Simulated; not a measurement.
# BaTiO3 (P4mm): given cell or relaxed cell?

How far does the choice of cell move the gap? The case is BaTiO3 (P4mm).

Program: an electronic-structure code. Level of theory: r2SCAN, HSE06 and G0W0, plane waves, PAW. Results are calculated unless marked as measured.

The database entry behind the starting cell differs from later determinations by our own check (c/a about 0.6 % short), so it need not match the best structure at ambient conditions.

## 1. Starting point

It takes space group P4mm (No. 99, tetragonal). Conventional cell: a = 4.000 Å, b = 4.000 Å, c = 4.018 Å, α = 90.00°, β = 90.00°, γ = 90.00°. Nearest to Ba lie 12 O at 2.79 to 2.88 Å. Nearest to Ti lie 6 O at 1.89 to 2.13 Å. O has 2 Ti at 1.89 to 2.13 Å and 4 Ba at 2.83 Å nearest. Nearest to O lie 2 Ti at 2.00 Å and 4 Ba at 2.79 to 2.88 Å. Farther neighbours and most contacts between anions are not listed.

Structure file:

```cif
data_structure
_symmetry_space_group_name_H-M 'P 1'
_symmetry_Int_Tables_number 1
_cell_length_a 3.9998
_cell_length_b 3.9998
_cell_length_c 4.0180
_cell_angle_alpha 90.000
_cell_angle_beta 90.000
_cell_angle_gamma 90.000
_cell_volume 64.28
loop_
_atom_site_label
_atom_site_type_symbol
_atom_site_fract_x
_atom_site_fract_y
_atom_site_fract_z
_atom_site_occupancy
Ba1 Ba 0.00000 0.00000 0.00000 1
Ti2 Ti 0.50000 0.50000 0.49000 1
O3 O 0.50000 0.50000 0.01900 1
O4 O 0.50000 0.00000 0.51700 1
O5 O 0.00000 0.50000 0.51700 1
```

The cell and positions come from the Crystallography Open Database and are kept as given unless a step says otherwise. Spin-orbit coupling is left out unless a step names it. The default PAW set here is soft_2. Its files were made with PBE.

## 2. r2SCAN bands at the given cell

Levels along a band path, at the cheap level, show where the edges lie and whether the meshes to come will hold them.

This step: DFT, r2SCAN, plane waves, PAW.

File input.yaml:

```yaml
crystal:
  lattice:
    - [3.9998, 0.0, 0.0]
    - [0.0, 3.9998, 0.0]
    - [0.0, 0.0, 4.018]
  atoms:
    - { symbol: Ba, position: [0.0, 0.0, 0.0] }
    - { symbol: Ti, position: [0.5, 0.5, 0.49] }
    - { symbol: O, position: [0.5, 0.5, 0.019] }
    - { symbol: O, position: [0.5, 0.0, 0.517] }
    - { symbol: O, position: [0.0, 0.5, 0.517] }
kpoints:
  mp_grid: { grid: [6, 6, 6] }
  band_path:
    path:
      - [[0.0, 0.0, 0.0], [0.0, 0.5, 0.0], [0.5, 0.5, 0.0], [0.0, 0.0, 0.0], [0.0, 0.0, 0.5], [0.0, 0.5, 0.5], [0.5, 0.5, 0.5], [0.0, 0.0, 0.5]]
      - [[0.0, 0.5, 0.0], [0.0, 0.5, 0.5]]
      - [[0.5, 0.5, 0.0], [0.5, 0.5, 0.5]]
    npoints: 10
hamiltonian:
  xc: r2scan
scf:
  occupations: { method: fermi_dirac, width: 0.02 }
  n_extra_bands: 5
output:
  eigenvalues: true
  forces: true
  stress: true
  write_density: true
  write_potential: true
  elf: true
  volumetric_format: npy
```

Command:

```console
$ dft run input.yaml --threads 3 --pin off --max-ram 64512MiB --backend cuda --events-out ev --progress --plain --runs-dir out --devices 1 --max-vram 24GiB  # rebuilt from the run's record
```

Numbers of over 12 decimals in the logs are rounded to 6 here.

The log of the run:

```text
scf.n_extra_bands = 5 over 20 filled bands (N_el = 40.0): the run solves 25 bands
GPUs: using 1 of 1 available (devices: 1).
Engine: dft, x86_64-unknown-linux-gnu
Pseudopotentials: kind: paw
Pseudopotential: Ba, paw, valence charge 10, recommended cutoff 500 eV (meta_gga), Ba.paw
Pseudopotential: Ti, paw, valence charge 12, recommended cutoff 500 eV (meta_gga), Ti.paw
Pseudopotential: O, paw, valence charge 6, recommended cutoff 500 eV (meta_gga), O.paw
Functional definition: r2SCAN
  parameter k0 = 0.174
  parameter k1 = 0.065
  parameter a1 = 4.9479
  exchange = r2scan_x(k0 = k0, k1 = k1, a1 = a1)
  correlation = r2scan_c
device memory: the entry about to start is reckoned to put 2.4 GiB on a device that reports 72.5 GiB free (of which the cap on the GPU budget leaves the run 24.0 GiB)
GPU FFT provider: cuFFT
GPU libraries: cuBLAS 13.8.2, cuFFT 12.4.0, cuSOLVER 12.3.4
Crystal: 5 atoms, lattice volume = 64.282 Å³
Basis set: ecut = 500 eV, 1647 PW (Γ), exchange–correlation on 120×120×120 points (64 copies of the dense FFT grid, shifted against one another)
Bands: 25, of which v1, the nominal top of the filled ones, is band 20 counted from 1 (19 counted from 0)
Symmetry: 8 space group operations
Space group: P4mm (ITA 99), of the structure as read, at distance tolerance 4.0e-5 Å
k-points: 40 of 216 (time reversal used)
Non-local potential: Ba, projectors of the file, l = 0: 3, l = 1: 2, l = 2: 2, l = 3: 2
Non-local potential: Ti, projectors of the file, l = 0: 3, l = 1: 2, l = 2: 3, l = 3: 1
Non-local potential: O, projectors of the file, l = 0: 2, l = 1: 2, l = 2: 1
PAW form: soft (Blöchl's): semilocal exchange-correlation on the pseudo side does not see the compensation charge
PAW frozen core: Ba, regenerated for the run's functional (the file was generated under x = pbe(κ = 0.804, μ = 0.219515), c = pbe(β = 0.066725))
PAW frozen core: Ti, regenerated for the run's functional (the file was generated under x = pbe(κ = 0.804, μ = 0.219515), c = pbe(β = 0.066725))
PAW frozen core: O, regenerated for the run's functional (the file was generated under x = pbe(κ = 0.804, μ = 0.219515), c = pbe(β = 0.066725))
PAW one-centre angular grid: Ba, 302 points (default); XC on 160 Gauss nodes
PAW one-centre angular grid: Ti, 590 points (default); XC on 160 Gauss nodes
PAW one-centre angular grid: O, 302 points (default); XC on 160 Gauss nodes
Initial density: superposition of atomic densities (neutral atoms: chi_scale 0, normalization atom), corrected by the library's trained network
Initial wavefunctions: pseudopotential atomic-orbital guess
GPU buffer pool allocated for 27000 grid points (all kernels)
GPU transforms: local potential and band sums: pruned to the plane-wave sphere, on 30×30×30
[...]
SCF iter   5: F=—  HF=-10183.806463 eV  |F-HF|=—  |Δ(HF+E_count)|=   2.06e-4  Δρ=3.33e-4  dr2=5.55e-5  dr2_τ=4.92e-6  ethr=2.56e-6  ⟨swp⟩=2.3  Hψ=1339  notcnv=0  defer=40
SCF iter   6: F=—  HF=-10183.806471 eV  |F-HF|=—  |Δ(HF+E_count)|=   8.64e-6  Δρ=1.67e-4  dr2=1.58e-5  dr2_τ=2.14e-6  ethr=1.39e-7  ⟨swp⟩=2.0  Hψ=1553  notcnv=0  defer=40
SCF iter   7: F=—  HF=-10183.806469 eV  |F-HF|=—  |Δ(HF+E_count)|=   2.28e-6  Δρ=5.39e-5  dr2=2.10e-6  dr2_τ=1.06e-7  ethr=3.95e-8  ⟨swp⟩=2.0  Hψ=1448  notcnv=0  defer=40
SCF iter   8: F=—  HF=-10183.806469 eV  |F-HF|=—  |Δ(HF+E_count)|=   1.02e-7  Δρ=1.71e-5  dr2=2.15e-7  dr2_τ=1.38e-8  ethr=5.25e-9  ⟨swp⟩=2.1  Hψ=1434  notcnv=0  defer=40
SCF iter   9: F=-10183.806469 eV  HF=-10183.806469 eV  |F-HF|=1.13e-8  |Δ(HF+E_count)|=   2.63e-8  Δρ=4.37e-6  dr2=1.35e-8  dr2_τ=2.52e-10  ethr=2.50e-10  ⟨swp⟩=14.2  Hψ=9175  notcnv=0
SCF 1 converged in 9 iterations: F = -10183.806469 eV  dr2 = 1.35e-8
[...]
device memory: the entry about to start is reckoned to put 2.9 GiB on a device that reports 75.2 GiB free (of which the cap on the GPU budget leaves the run 24.0 GiB)
NSCF: frozen V_eff on 93 k-points, pencils in batches of 32, up to order 112
SCF converged after 9 iterations
Free energy (F): -10183.806469 eV
Harris-Foulkes:  -10183.806469 eV  (|F-HF|=1.13e-8)
Internal energy: -10183.806469 eV  (E = F + TS)
E sigma→0 (E₀):  -10183.806469 eV
Fermi energy:    11.090424 eV
--- Per-component energies (eV) ---
  E_band       = -175.262025
  E_kinetic    = 973.521018
  E_local      = -2099.784735  (includes V_loc(G=0)·N_el)
  E_nonlocal   = 199.427225
  E_hartree    = 819.889487
  E_xc         = -475.316486
  E_vxc        = -604.225219  (∫ρ·V_xc dr)
  E_paw        = -6784.889241  (= ΣΔE_a)
  E_vpaw       = -320.737798  (= ΣTr[D̂ρ^β])
  E_aug_tail   = 0.003065  (compensation charges beyond the density's cutoff)
  E_vtau       = 36.755432  (kinetic-family band-sum trace: ∫τ·v_τ [+ j·A + Jᵃ·Aᵃ] dr)
  E_ewald      = -2816.377938
  E_core_change = -0.278864  (= ΣΔE_core)
  E_smearing   = -0.000000  (= −TS)
  E_closure    = 0.000000  (closes the sum)
  Σ components = -10183.806469   (vs F -10183.806469, Δ=0.00e0)
--- Forces (eV/Å), atoms counted from 1 ---
  atom   1  Ba     0.00000000     0.00000000     0.05642413
  atom   2  Ti    -0.00000000     0.00000000    -0.17433526
  atom   3  O      0.00000000     0.00000000     0.39285599
  atom   4  O     -0.00000000     0.00000000    -0.13749421
  atom   5  O     -0.00000000    -0.00000000    -0.13749421
  max |Σ_I F_I| component: 4.36e-5 eV/Å
--- Stress (GPa, compression-positive) ---
       -1.068770       0.000000       0.000000
        0.000000      -1.068770       0.000000
        0.000000       0.000000      -0.207123
  P = ⅓ Tr σ = -0.7816 GPa (-7.816 kbar)
--- Band table (eV; the first three rows and the last of 40) ---
  k-point 0: bands = [... 16 lower, 8.8055, 9.7105, 9.7360, 9.7360, 12.1780, 12.3806, 12.3806, 14.3031, ... 1 higher]
  k-point 1: bands = [... 16 lower, 8.6047, 9.1668, 9.6136, 9.6136, 12.2072, 12.8059, 12.8059, 14.3025, ... 1 higher]
  k-point 2: bands = [... 16 lower, 8.2498, 8.4047, 9.3972, 9.3972, 12.2672, 13.5573, 13.5573, 14.3029, ... 1 higher]
  k-point 39: bands = [... 16 lower, 7.6147, 9.9047, 9.9047, 9.9921, 14.5352, 14.5352, 14.5388, 17.2631, ... 1 higher]
```

The job ended after 4.7 s (1 × NVIDIA H100 80GB HBM3 (shared by 3 runs) with 3 threads of AMD EPYC 7R13 (Zen 3), shared host; peak memory 1.1 GiB; 6.2 s of CPU time).

Numbers from this step:

| Item | Value |
| --- | --- |
| pressure | -0.7816 GPa |
| filled bands | 20 |
| gap | 2.186 eV |
| valence top at | A |
| conduction bottom at | Γ |
| least direct gap | 2.442 eV |

The gap is indirect, with the least direct gap 0.26 eV higher.

## 3. Relaxing cell and ions

A relaxation at this level of theory: leftover forces would pass straight into the levels.

input.yaml, the sections that differ from step 2:

```yaml
kpoints:
  mp_grid: { grid: [6, 6, 6] }
scf:
  occupations: { method: fermi_dirac, width: 0.02 }
relax:
  f_tol: 0.01
  max_steps: 60
  cell: {}
output:
  write_density: true
  write_potential: true
  elf: true
  volumetric_format: npy
# crystal, hamiltonian: as in step 2
```

The log of the run:

```text
GPUs: using 1 of 1 available (devices: 1).
[...]
GPU FFT provider: cuFFT
GPU libraries: cuBLAS 13.8.2, cuFFT 12.4.0, cuSOLVER 12.3.4
Crystal: 5 atoms, lattice volume = 64.282 Å³
Basis set: ecut = 500 eV, 1647 PW (Γ), exchange–correlation on 120×120×120 points (64 copies of the dense FFT grid, shifted against one another)
Bands: 25, of which v1, the nominal top of the filled ones, is band 20 counted from 1 (19 counted from 0)
Symmetry: 8 space group operations
[...]
k-points: 40 of 216 (time reversal used)
[...]
GPU buffer pool allocated for 27000 grid points (all kernels)
[...]
SCF iter   1: F=—  HF=-10183.709922 eV  |F-HF|=—  |Δ(HF+E_count)|=         —  Δρ=2.16e-2  dr2=3.77e-1  dr2_τ=2.40e-1  ethr=1.77e-3  ⟨swp⟩=6.3  Hψ=5135  notcnv=0
[...]
SCF iter   9: F=-10183.806469 eV  HF=-10183.806469 eV  |F-HF|=1.13e-8  |Δ(HF+E_count)|=   2.64e-8  Δρ=4.37e-6  dr2=1.35e-8  dr2_τ=2.52e-10  ethr=2.50e-10  ⟨swp⟩=9.5  Hψ=7965  notcnv=0
SCF 1 converged in 9 iterations: F = -10183.806469 eV  dr2 = 1.35e-8
[...]
relax step   1: F+E_penalty+E_count = -10183.80646894 eV  Δ(F+E_penalty+E_count) = +0.000e0 eV  max|allowed force component| = 3.929e-1 eV/Å  Δτ_max = 0.0000 Å  P = -0.782 GPa  Ω = 64.282 Å³  (9 SCF iters, dr2 threshold 1.00e-7 eV, accepted)
[...]
relax step   2: F+E_penalty+E_count = -10183.81213945 eV  Δ(F+E_penalty+E_count) = -5.671e-3 eV  max|allowed force component| = 1.987e-1 eV/Å  Δτ_max = 0.0177 Å  P = -0.136 GPa  Ω = 64.112 Å³  energy of the carried Pulay correction = +6.722e-5 eV  (7 SCF iters, dr2 threshold 5.00e-7 eV, accepted)
[...]
relax step   4: F+E_penalty+E_count = -10183.81786985 eV  Δ(F+E_penalty+E_count) = -4.029e-3 eV  max|allowed force component| = 2.779e-1 eV/Å  Δτ_max = 0.0103 Å  P = +0.276 GPa  Ω = 64.147 Å³  energy of the carried Pulay correction = +5.329e-5 eV  (6 SCF iters, dr2 threshold 5.00e-7 eV, accepted)
[...]
relax step   6: F+E_penalty+E_count = -10183.82700896 eV  Δ(F+E_penalty+E_count) = -9.139e-3 eV  max|allowed force component| = 1.772e-2 eV/Å  Δτ_max = 0.0393 Å  P = +0.165 GPa  Ω = 64.754 Å³  energy of the carried Pulay correction = -1.866e-4 eV  (10 SCF iters, accepted)
[...]
relax step   8: F+E_penalty+E_count = -10183.82708929 eV  Δ(F+E_penalty+E_count) = -6.276e-5 eV  max|allowed force component| = 3.182e-4 eV/Å  Δτ_max = 0.0017 Å  P = -0.004 GPa  Ω = 64.896 Å³  energy of the carried Pulay correction = -2.423e-4 eV  (5 SCF iters, dr2 threshold 4.40e-8 eV, accepted)
[...]
relax step   9: F+E_penalty+E_count = -10183.82739889 eV  Δ(F+E_penalty+E_count) = -3.096e-4 eV  max|allowed force component| = 1.039e-3 eV/Å  Δτ_max = 0.0000 Å  P = -0.004 GPa  Ω = 64.896 Å³  stress off target by 3.77e-3 GPa  SCF on the basis re-selected at this cell (its energy is not comparable with the rows above)  (6 SCF iters)
basis re-selected at this cell: Δ(F+E_penalty+E_count) = -3.096e-4 eV, ΔP = +0.001 GPa vs the last step (what re-selecting the basis moved, of the pressure what is left beyond the Pulay correction that the steps carried, after the strain that the cell walked since its last selection, with what the two solves' SCF thresholds leave and, on support functions, any second-order correction that the steps lacked; it is no m [...]
SCF converged after 6 iterations
Free energy (F): -10183.827399 eV
[...]
Internal energy: -10183.827399 eV  (E = F + TS)
E sigma→0 (E₀):  -10183.827399 eV
Fermi energy:    11.110242 eV
[...]
--- Forces (eV/Å), atoms counted from 1 ---
  atom   1  Ba    -0.00000000     0.00000000     0.00000798
  atom   2  Ti     0.00000000     0.00000000    -0.00087045
  atom   3  O      0.00000000     0.00000000     0.00099476
  atom   4  O      0.00000000     0.00000000    -0.00017637
  atom   5  O     -0.00000000     0.00000000    -0.00017637
  max |Σ_I F_I| component: 2.20e-4 eV/Å
--- Stress (GPa, compression-positive) ---
       -0.003773       0.000000      -0.000000
        0.000000      -0.003773       0.000000
       -0.000000       0.000000      -0.003277
  P = ⅓ Tr σ = -0.0036 GPa (-0.036 kbar)
--- Band table (eV; the first three rows and the last of 40) ---
  k-point 0: bands = [... 16 lower, 8.6549, 9.2951, 9.5165, 9.5165, 12.2189, 12.7027, 12.7027, 14.4370, ... 1 higher]
  k-point 1: bands = [... 16 lower, 8.4744, 8.8867, 9.4545, 9.4545, 12.2447, 13.0156, 13.0156, 14.4339, ... 1 higher]
  k-point 2: bands = [... 16 lower, 8.1535, 8.2576, 9.3268, 9.3268, 12.2974, 13.6082, 13.6082, 14.4323, ... 1 higher]
  k-point 39: bands = [... 16 lower, 7.4470, 9.6432, 9.6432, 9.9901, 14.4963, 14.4963, 14.5740, 16.8996, ... 1 higher]
--- Relaxed structure (8 steps of the walk, 7 accepted, 1 SCFs on fresh bases) ---
  F+E_penalty+E_count = -10183.82739889 eV   max|allowed force component| = 1.039e-3 eV/Å   (the final SCF, on the basis selected at the relaxed cell)
  cell:  # Å, volume = 64.8961 Å³
    - [3.972181, 0, 1.6077808928375574e-17]
    - [0, 3.972181, 0]
    - [1.6150966616884107e-17, 0, 4.113019]
  atoms:
    - { symbol: Ba, position: [-8.649065898416604e-19, 0, -0.00443148] }
    - { symbol: Ti, position: [0.5, 0.5, 0.477464] }
    - { symbol: O, position: [0.5, 0.5, 0.034620] }
    - { symbol: O, position: [0.5, 0, 0.517674] }
    - { symbol: O, position: [1.3150188737263434e-19, 0.5, 0.517674] }
```

Run time: 14 s. Hardware: 1 × NVIDIA H100 80GB HBM3 (shared by 3 runs) with 3 threads; peak memory 1.1 GiB.

Step by step:

```tsv
step	energy less that of the first step (eV)	largest force component (eV/Å)	pressure (GPa)	volume (Å³)
1	0.0000	0.3929	-0.78	64.28
2	-0.0057	0.1987	-0.14	64.11
3	-0.0074	0.2749	0.03	64.11
4	-0.0114	0.2779	0.28	64.15
5	-0.0048	0.6397	1.54	65.15
6	-0.0205	0.0177	0.16	64.75
7	-0.0206	0.0105	-0.11	64.97
8	-0.0206	0.0003	0.00	64.90
9*	-0.0209	0.0010	0.00	64.90
```

Relaxation steps marked * repeat the geometry before them on a plane-wave basis chosen anew for their cell, so energy and pressure can jump there. Relaxation step 5 was tried and not accepted.

Forces are held to the 8 operations that the run works with; a distortion that breaks them can't arise in this run.

```tsv
conventional cell, symmetrised	before	after	change
a (Å)	4.000	3.972	-0.7 %
b (Å)	4.000	3.972	-0.7 %
c (Å)	4.018	4.113	+2.4 %
volume (Å³/atom)	12.86	12.98	+1.0 %
```

The atoms that moved most (Å, as changes of fractional coordinates times the final cell):

```tsv
atom	dx	dy	dz	length
O3	0.000	0.000	0.064	0.064
Ti2	0.000	0.000	-0.052	0.052
Ba1	0.000	0.000	-0.018	0.018
```

Final coordinates:

```cif
data_structure
_symmetry_space_group_name_H-M 'P 1'
_symmetry_Int_Tables_number 1
_cell_length_a 3.9722
_cell_length_b 3.9722
_cell_length_c 4.1130
_cell_angle_alpha 90.000
_cell_angle_beta 90.000
_cell_angle_gamma 90.000
_cell_volume 64.90
loop_
_atom_site_label
_atom_site_type_symbol
_atom_site_fract_x
_atom_site_fract_y
_atom_site_fract_z
_atom_site_occupancy
Ba1 Ba 0.00000 0.00000 0.99557 1
Ti2 Ti 0.50000 0.50000 0.47746 1
O3 O 0.50000 0.50000 0.03462 1
O4 O 0.50000 0.00000 0.51767 1
O5 O 0.00000 0.50000 0.51767 1
```

## 4. r2SCAN at the relaxed cell

File input.yaml:

```yaml
crystal:
  lattice:
    - [3.9721808268, 0.0, 0.0]
    - [0.0, 3.9721808268, 0.0]
    - [0.0, 0.0, 4.1130192054]
  atoms:
    - { symbol: Ba, position: [0.0, 0.0, -0.0044314849] }
    - { symbol: Ti, position: [0.5, 0.5, 0.4774641821] }
    - { symbol: O, position: [0.5, 0.5, 0.0346197615] }
    - { symbol: O, position: [0.5, 0.0, 0.5176737706] }
    - { symbol: O, position: [0.0, 0.5, 0.5176737706] }
kpoints:
  mp_grid: { grid: [6, 6, 6] }
  band_path:
    path:
      - [[0.0, 0.0, 0.0], [0.0, 0.5, 0.0], [0.5, 0.5, 0.0], [0.0, 0.0, 0.0], [0.0, 0.0, 0.5], [0.0, 0.5, 0.5], [0.5, 0.5, 0.5], [0.0, 0.0, 0.5]]
      - [[0.0, 0.5, 0.0], [0.0, 0.5, 0.5]]
      - [[0.5, 0.5, 0.0], [0.5, 0.5, 0.5]]
    npoints: 10
hamiltonian:
  xc: r2scan
scf:
  occupations: { method: fermi_dirac, width: 0.02 }
  n_extra_bands: 5
output:
  eigenvalues: true
  forces: true
  stress: true
  write_density: true
  write_potential: true
  elf: true
  volumetric_format: npy
```

The log of the run:

```text
[...]
GPUs: using 1 of 1 available (devices: 1).
[...]
GPU FFT provider: cuFFT
GPU libraries: cuBLAS 13.8.2, cuFFT 12.4.0, cuSOLVER 12.3.4
Crystal: 5 atoms, lattice volume = 64.896 Å³
Basis set: ecut = 500 eV, 1655 PW (Γ), exchange–correlation on 120×120×120 points (64 copies of the dense FFT grid, shifted against one another)
[...]
k-point 0: bands = [... 16 lower, 8.6549, 9.2951, 9.5166, 9.5166, 12.2189, 12.7026, 12.7026, 14.4370, ... 1 higher]
  k-point 1: bands = [... 16 lower, 8.4745, 8.8868, 9.4546, 9.4546, 12.2446, 13.0156, 13.0156, 14.4339, ... 1 higher]
  k-point 2: bands = [... 16 lower, 8.1536, 8.2577, 9.3269, 9.3269, 12.2973, 13.6082, 13.6082, 14.4323, ... 1 higher]
  k-point 39: bands = [... 16 lower, 7.4471, 9.6433, 9.6433, 9.9902, 14.4963, 14.4963, 14.5740, 16.8996, ... 1 higher]
[key lines of the parts left out:]
SCF converged after 9 iterations
Free energy (F): -10183.827399 eV
Fermi energy:    11.110251 eV
P = ⅓ Tr σ = -0.0035 GPa (-0.035 kbar)
```

Wall time 5.1 s (1 × NVIDIA H100 80GB HBM3 (shared by 3 runs) with 3 threads); peak memory 1.1 GiB; 7.7 s of CPU time.

Numbers from this step:

```
pressure             : -0.003480 GPa
gap                  : 2.229 eV
valence top at       : A
conduction bottom at : Γ
least direct gap     : 2.702 eV
```

The gap is indirect, with the least direct gap 0.47 eV higher.

(Part 1 of 2 ends here.)

[Paths, hosts, dates, memory and timing lines, banners, echoed tables and standing remarks are left out of the program output.]

[Logs are printed without paths, hosts, clocks, repeated set-up lines and the standing remarks that a program may print on its own settings, such as how far it seeks lower states.]

[Runs of the session that timed out or met a known fault of the program may be left out.]

[Cells called generated may have been cut or substituted from an entry of the Crystallography Open Database or the Materials Project.]

[Hosts, paths, dates, database ids (printed as entryN), source tags and the programs' standing remarks are cut or masked in the printed files.]
